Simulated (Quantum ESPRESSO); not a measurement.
# Ga2S2, 1 layer, stepped through biaxial strain, part 2 of 8

Wanted: a table for Ga2S2, 1 layer against biaxial strain, and what can be fitted to it.

Quantum ESPRESSO 7.5; plane-wave DFT, PBE, GBRV ultrasoft pseudopotentials.

So far. Step 2 (Variable-cell relaxation of the reference):  The last row is no step: it is a fresh SCF in the final cell with a new plane-wave basis, -2 meV from the row before.

### 3. Relaxation with pw.x, -4 %

Input file m0.relax.in:

```
&control
  prefix = 'm0.relax'
  outdir = './out'
  pseudo_dir = './pseudo'
  nstep = 40
  forc_conv_thr = 0.0003
  calculation = 'relax'
  tstress = .true.
/
&system
  ibrav = 0
  nat = 4
  ntyp = 2
  ecutwfc = 50
  ecutrho = 250
  occupations = 'smearing'
  smearing = 'fd'
  degauss = 0.002
/
&electrons
  conv_thr = 1e-09
  mixing_beta = 0.4
  electron_maxstep = 120
  mixing_mode = 'plain'
/
&ions
/
ATOMIC_SPECIES
  S   32.0600  s_pbe_v1.4.uspp.F.UPF
  Ga  69.7230  ga_pbe_v1.4.uspp.F.UPF
CELL_PARAMETERS angstrom
  3.47869385088000 0.00000000000000 0.00000000000000
  -1.73934692544000 3.01263724704000 0.00000000000000
  0.00000000000000 0.00000000000000 19.43875161000000
ATOMIC_POSITIONS crystal
  S   0.333333333300 0.666666666700 0.380485832200
  Ga  0.000000000000 0.000000000000 0.436426763900
  Ga  0.000000000000 0.000000000000 0.563573236100
  S   0.333333333300 0.666666666700 0.619514167800
K_POINTS automatic
  12 12 1 0 0 0
```

Run with:

```bash
$ OMP_NUM_THREADS=1 mpirun -n 4 pw.x -nk 4 -in m0.relax.in > m0.relax.out
```

What it wrote:

```text
[banner, memory and clock lines left out]
Program PWSCF v.7.5 starts
[citation notice left out]

[...]
Message from routine setup:
[...]
bravais-lattice index     =            0
     lattice parameter (alat)  =       6.5738  a.u.
     unit-cell volume          =    1374.7636 (a.u.)^3
     number of atoms/cell      =            4
     number of atomic types    =            2
     number of electrons       =        50.00
     number of Kohn-Sham states=           30
     kinetic-energy cutoff     =      50.0000  Ry
     charge density cutoff     =     250.0000  Ry
     scf convergence threshold =      1.0E-09
     mixing beta               =       0.4000
     number of iterations used =            8  plain     mixing
     energy convergence thresh.=      1.0E-04
     force convergence thresh. =      3.0E-04
     Exchange-correlation=  SLA  PW   PBX  PBC
                           (   1   4   3   4   0   0   0)
     nstep                     =           40

[...]
PseudoPot. # 1 for S  read from file:
     ./pseudo/s_pbe_v1.4.uspp.F.UPF
     Pseudo is Ultrasoft + core correction, Zval =  6.0
     Generated by new atomic code, or converted to UPF format
     Using radial grid of  907 points,  6 beta functions with:
                l(1) =   0
                l(2) =   0
                l(3) =   1
                l(4) =   1
                l(5) =   2
                l(6) =   2
     Q(r) pseudized with  8 coefficients,  rinner =    1.300   1.300   1.300
                                                       1.300   1.300

     PseudoPot. # 2 for Ga read from file:
     ./pseudo/ga_pbe_v1.4.uspp.F.UPF
     Pseudo is Ultrasoft + core correction, Zval = 19.0
     Generated by new atomic code, or converted to UPF format
     Using radial grid of  871 points,  6 beta functions with:
                l(1) =   0
                l(2) =   0
                l(3) =   1
                l(4) =   1
                l(5) =   2
                l(6) =   2
     Q(r) pseudized with  8 coefficients,  rinner =    1.250   1.250   1.250
                                                       1.250   1.250

     atomic species   valence    mass     pseudopotential
     S                 6.00    32.06000     S ( 1.00)
     Ga               19.00    69.72300     Ga( 1.00)

     12 Sym. Ops. (no inversion) found

[...]
number of k points=    19  Fermi-Dirac smearing, width (Ry)=  0.0020
[...]
Dense  grid:    91901 G-vectors     FFT dimensions: (  36,  36, 192)

     Smooth grid:    65703 G-vectors     FFT dimensions: (  30,  30, 180)

     Initial potential from superposition of free atoms

     starting charge      47.9999, renormalised to      50.0000

     negative rho (up, down):  1.405E-04 0.000E+00
     Starting wfcs are   32 randomized atomic wfcs

     per-process dynamical memory:    85.2 Mb

     Self-consistent Calculation

     iteration #  1     ecut=    50.00 Ry     beta= 0.40
     Davidson diagonalization with overlap
     ethr =  1.00E-02,  avg # of iterations =  4.5

     negative rho (up, down):  6.113E-05 0.000E+00

     total energy              =    -875.93291152 Ry
     estimated scf accuracy    <       8.96152881 Ry

     iteration #  2     ecut=    50.00 Ry     beta= 0.40
[...]
negative rho (up, down):  7.013E-05 0.000E+00

[...]
total energy              =    -878.82842968 Ry
     estimated scf accuracy    <       1.22019031 Ry

     iteration #  3     ecut=    50.00 Ry     beta= 0.40
[...]
negative rho (up, down):  1.146E-04 0.000E+00

[...]
total energy              =    -879.04546381 Ry
     estimated scf accuracy    <       0.18475050 Ry

     iteration #  4     ecut=    50.00 Ry     beta= 0.40
[...]
negative rho (up, down):  9.685E-05 0.000E+00

[...]
total energy              =    -879.05620109 Ry
     estimated scf accuracy    <       0.02041217 Ry

     iteration #  5     ecut=    50.00 Ry     beta= 0.40
[...]
negative rho (up, down):  1.011E-04 0.000E+00

[...]
total energy              =    -879.06104753 Ry
     estimated scf accuracy    <       0.01072111 Ry

     iteration #  6     ecut=    50.00 Ry     beta= 0.40
[...]
negative rho (up, down):  8.781E-05 0.000E+00

[...]
total energy              =    -879.06245797 Ry
     estimated scf accuracy    <       0.00078225 Ry

[...]
iteration # 11     ecut=    50.00 Ry     beta= 0.40
[...]
negative rho (up, down):  6.935E-05 0.000E+00

[...]
total energy              =    -879.06273282 Ry
     estimated scf accuracy    <       0.00000016 Ry

     iteration # 12     ecut=    50.00 Ry     beta= 0.40
[...]
negative rho (up, down):  6.921E-05 0.000E+00

[...]
total energy              =    -879.06273282 Ry
     estimated scf accuracy    <       0.00000002 Ry

     iteration # 13     ecut=    50.00 Ry     beta= 0.40
[...]
negative rho (up, down):  6.916E-05 0.000E+00

[...]
total energy              =    -879.06273283 Ry
     estimated scf accuracy    <          2.8E-09 Ry

     iteration # 14     ecut=    50.00 Ry     beta= 0.40
[...]
negative rho (up, down):  6.910E-05 0.000E+00

[...]
End of self-consistent calculation

          k = 0.0000 0.0000 0.0000 (  8261 PWs)   bands (ev):

   -94.4939 -94.4939 -94.4929 -94.4929 -94.4503 -94.4369 -15.1900 -15.0322
   -15.0053 -15.0053 -14.9524 -14.9524 -14.8972 -14.8972 -14.7566 -14.7566
   -14.6660 -14.2623  -7.1448  -4.5269  -1.6421  -1.6421  -1.5542  -1.5542
    -1.1608   2.1903   3.2104   4.7751   4.8231   4.8231

          k = 0.0000 0.0962 0.0000 (  8255 PWs)   bands (ev):

   -94.4939 -94.4939 -94.4930 -94.4930 -94.4503 -94.4369 -15.2108 -15.1028
   -15.0255 -15.0017 -14.9468 -14.9015 -14.8954 -14.8857 -14.7572 -14.7524
   -14.5421 -14.1823  -7.0764  -4.4969  -2.2014  -2.0890  -1.7699  -1.6694
    -1.0890   2.5817   3.6057   4.4519   4.8662   4.8687

[...]
the Fermi energy is     0.7827 ev

!    total energy              =    -879.06273283 Ry
     estimated scf accuracy    <          5.8E-11 Ry
[...]
atom    3 type  2   force =     0.00000000   -0.00000000   -0.02651279
     atom    4 type  1   force =     0.00000000    0.00000000    0.02660187

     Total force =     0.053115     Total SCF correction =     0.000116

     Computing stress (Cartesian axis) and pressure

     negative rho (up, down):  6.910E-05 0.000E+00
          total   stress  (Ry/bohr**3)                   (kbar)     P=       26.95
   0.00023735  -0.00000000   0.00000000           34.91       -0.00        0.00
   0.00000000   0.00023735   0.00000000            0.00       34.91        0.00
   0.00000000   0.00000000   0.00007490            0.00        0.00       11.02

     BFGS Geometry Optimization
     Energy error            =      2.8E-03 Ry
     Gradient error          =      2.7E-02 Ry/Bohr

     number of scf cycles    =   1
     number of bfgs steps    =   0

     energy             new  =    -879.0627328260 Ry

     new trust radius        =       0.0266018742 bohr
     new conv_thr            =       0.0000000010 Ry

ATOMIC_POSITIONS (crystal)
S                0.3333333333        0.6666666667        0.3797616547
Ga              -0.0000000000       -0.0000000000        0.4371485162
Ga               0.0000000000       -0.0000000000        0.5628514838
S                0.3333333333        0.6666666667        0.6202383453

[...]
NEW-OLD atomic charge density approx. for the potential

     negative rho (up, down):  7.512E-05 0.000E+00

     per-process dynamical memory:    89.4 Mb

[...]
!    total energy              =    -879.06481218 Ry
[...]
Total force =     0.025932     Total SCF correction =     0.000158
[...]
number of bfgs steps    =   1
[...]
energy             new  =    -879.0648121807 Ry
[...]
new trust radius        =       0.0314433319 bohr
[...]
!    total energy              =    -879.06554301 Ry
[...]
Total force =     0.011655     Total SCF correction =     0.000004
[...]
number of bfgs steps    =   2
[...]
energy             new  =    -879.0655430124 Ry
[...]
new trust radius        =       0.0106284508 bohr
[...]
!    total energy              =    -879.06568638 Ry
[...]
Total force =     0.010840     Total SCF correction =     0.000012
[...]
number of bfgs steps    =   3
[...]
energy             new  =    -879.0656863819 Ry
[...]
WARNING: bfgs curvature condition failed, Theta= 0.988
     new trust radius        =       0.0116912959 bohr
[...]
!    total energy              =    -879.06584635 Ry
[...]
Total force =     0.008979     Total SCF correction =     0.000035
[...]
number of bfgs steps    =   4
[...]
energy             new  =    -879.0658463549 Ry
[...]
new trust radius        =       0.0175369439 bohr
[...]
!    total energy              =    -879.06602966 Ry
[...]
Total force =     0.005469     Total SCF correction =     0.000003
[...]
number of bfgs steps    =   5
[...]
energy             new  =    -879.0660296587 Ry
[...]
new trust radius        =       0.0236965057 bohr
[...]
!    total energy              =    -879.06612997 Ry
[...]
Total force =     0.000607     Total SCF correction =     0.000006
[...]
number of bfgs steps    =   6
[...]
energy             new  =    -879.0661299705 Ry
[...]
new trust radius        =       0.0011983126 bohr
[...]
Self-consistent Calculation

     iteration #  1     ecut=    50.00 Ry     beta= 0.40
     Davidson diagonalization with overlap
     ethr =  1.00E-06,  avg # of iterations =  3.0

     Threshold (ethr) on eigenvalues was too large:
     Diagonalizing with lowered threshold

     Davidson diagonalization with overlap
     ethr =  2.35E-09,  avg # of iterations =  5.5

     negative rho (up, down):  6.883E-05 0.000E+00

     total energy              =    -879.06612962 Ry
     estimated scf accuracy    <       0.00000211 Ry

[...]
iteration #  7     ecut=    50.00 Ry     beta= 0.40
[...]
negative rho (up, down):  6.883E-05 0.000E+00

[...]
End of self-consistent calculation

          k = 0.0000 0.0000 0.0000 (  8261 PWs)   bands (ev):

   -94.5259 -94.5259 -94.5249 -94.5249 -94.4837 -94.4698 -15.1488 -15.0137
   -15.0137 -14.9583 -14.9583 -14.9235 -14.9233 -14.9233 -14.7798 -14.7798
   -14.5472 -14.2147  -7.2915  -4.6458  -1.4590  -1.4590  -1.3801  -1.3795
    -1.3795   2.1179   3.3270   4.7301   4.8280   4.9102

          k = 0.0000 0.0962 0.0000 (  8255 PWs)   bands (ev):

   -94.5259 -94.5259 -94.5249 -94.5249 -94.4837 -94.4698 -15.1609 -15.0434
   -15.0367 -15.0108 -14.9529 -14.9267 -14.9212 -14.8671 -14.7804 -14.7703
   -14.4244 -14.1230  -7.2217  -4.6134  -2.0153  -1.9088  -1.5829  -1.4911
    -1.3066   2.4741   3.7149   4.4937   4.8953   4.9204

[...]
the Fermi energy is     0.5616 ev

!    total energy              =    -879.06613045 Ry
     estimated scf accuracy    <          2.4E-12 Ry
     smearing contrib. (-TS)   =      -0.00000000 Ry
     internal energy E=F+TS    =    -879.06613045 Ry

     The total energy is F=E-TS. E is the sum of the following terms:
     one-electron contribution =   -3315.78478779 Ry
     hartree contribution      =    1661.09520567 Ry
     xc contribution           =    -114.05905843 Ry
     ewald contribution        =     889.68251011 Ry

     convergence has been achieved in   7 iterations

     negative rho (up, down):  6.883E-05 0.000E+00

     Forces acting on atoms (cartesian axes, Ry/au):

     atom    1 type  1   force =     0.00000000    0.00000000    0.00004166
     atom    2 type  2   force =    -0.00000000   -0.00000000   -0.00008188
     atom    3 type  2   force =     0.00000000    0.00000000    0.00008188
     atom    4 type  1   force =     0.00000000    0.00000000   -0.00004166

     Total force =     0.000130     Total SCF correction =     0.000021
     SCF correction compared to forces is large: reduce conv_thr to get better values

     Computing stress (Cartesian axis) and pressure

     negative rho (up, down):  6.883E-05 0.000E+00
          total   stress  (Ry/bohr**3)                   (kbar)     P=       16.68
   0.00017244   0.00000000   0.00000000           25.37        0.00        0.00
   0.00000000   0.00017244   0.00000000            0.00       25.37        0.00
   0.00000000  -0.00000000  -0.00000478            0.00       -0.00       -0.70

     Energy error            =      4.8E-07 Ry
     Gradient error          =      8.2E-05 Ry/Bohr

     bfgs converged in   8 scf cycles and   7 bfgs steps
     (criteria: energy <  1.0E-04 Ry, force <  3.0E-04 Ry/Bohr)

     End of BFGS Geometry Optimization

     Final energy             =    -879.0661304478 Ry

     File ./out/m0.relax.bfgs deleted, as requested
Begin final coordinates

ATOMIC_POSITIONS (crystal)
S                0.3333333333        0.6666666667        0.3771495300
Ga              -0.0000000000       -0.0000000000        0.4365839584
Ga              -0.0000000000       -0.0000000000        0.5634160416
S                0.3333333333        0.6666666667        0.6228504700
End final coordinates

[...]
```

It took 3.9 min on 4 MPI ranks of Arm Neoverse V1, shared host; peak memory 0.73 GiB.

The steps of the relaxation:

```
step  energy less that of the first step (eV)  largest force (eV/Å)
   1                                   0.0000                0.6840
   2                                  -0.0283                0.4069
   3                                  -0.0382                0.1570
   4                                  -0.0402                0.1684
   5                                  -0.0424                0.1460
   6                                  -0.0449                0.0918
   7                                  -0.0462                0.0109
   8                                  -0.0462                0.0021
```

The atoms that moved most (Å):

```
atom     dx     dy      dz  length
  S1  0.000  0.000  -0.065   0.065
  S4  0.000  0.000   0.065   0.065
```

The relaxed structure:

```xyz
4
Lattice="3.4787 0.0000 0.0000 -1.7393 3.0126 0.0000 0.0000 0.0000 19.4388" Properties=species:S:1:pos:R:3
S     0.0000    2.0084    7.3313
Ga    0.0000    0.0000    8.4866
Ga    0.0000    0.0000   10.9521
S     0.0000    2.0084   12.1074
```

The relaxation lowers the energy by 12 meV an atom.

Numbers from this step:

- free energy: -11960.3040 eV
- Fermi energy: 0.5616 eV

(Part 2 of 8 ends here.)

[Logs are printed without paths, hosts, clocks, repeated set-up lines and the standing remarks that a program may print on its own settings, such as how far it seeks lower states.]

[Hosts, paths, dates, database ids (printed as entryN), source tags and the programs' standing remarks are cut or masked in the printed files.]

[Maps of the electrostatic potential energy from the unnamed code leave out the sawtooth potential of an applied field or a dipole correction, so their vacuum need not be flat; planar profiles and work functions include it.]
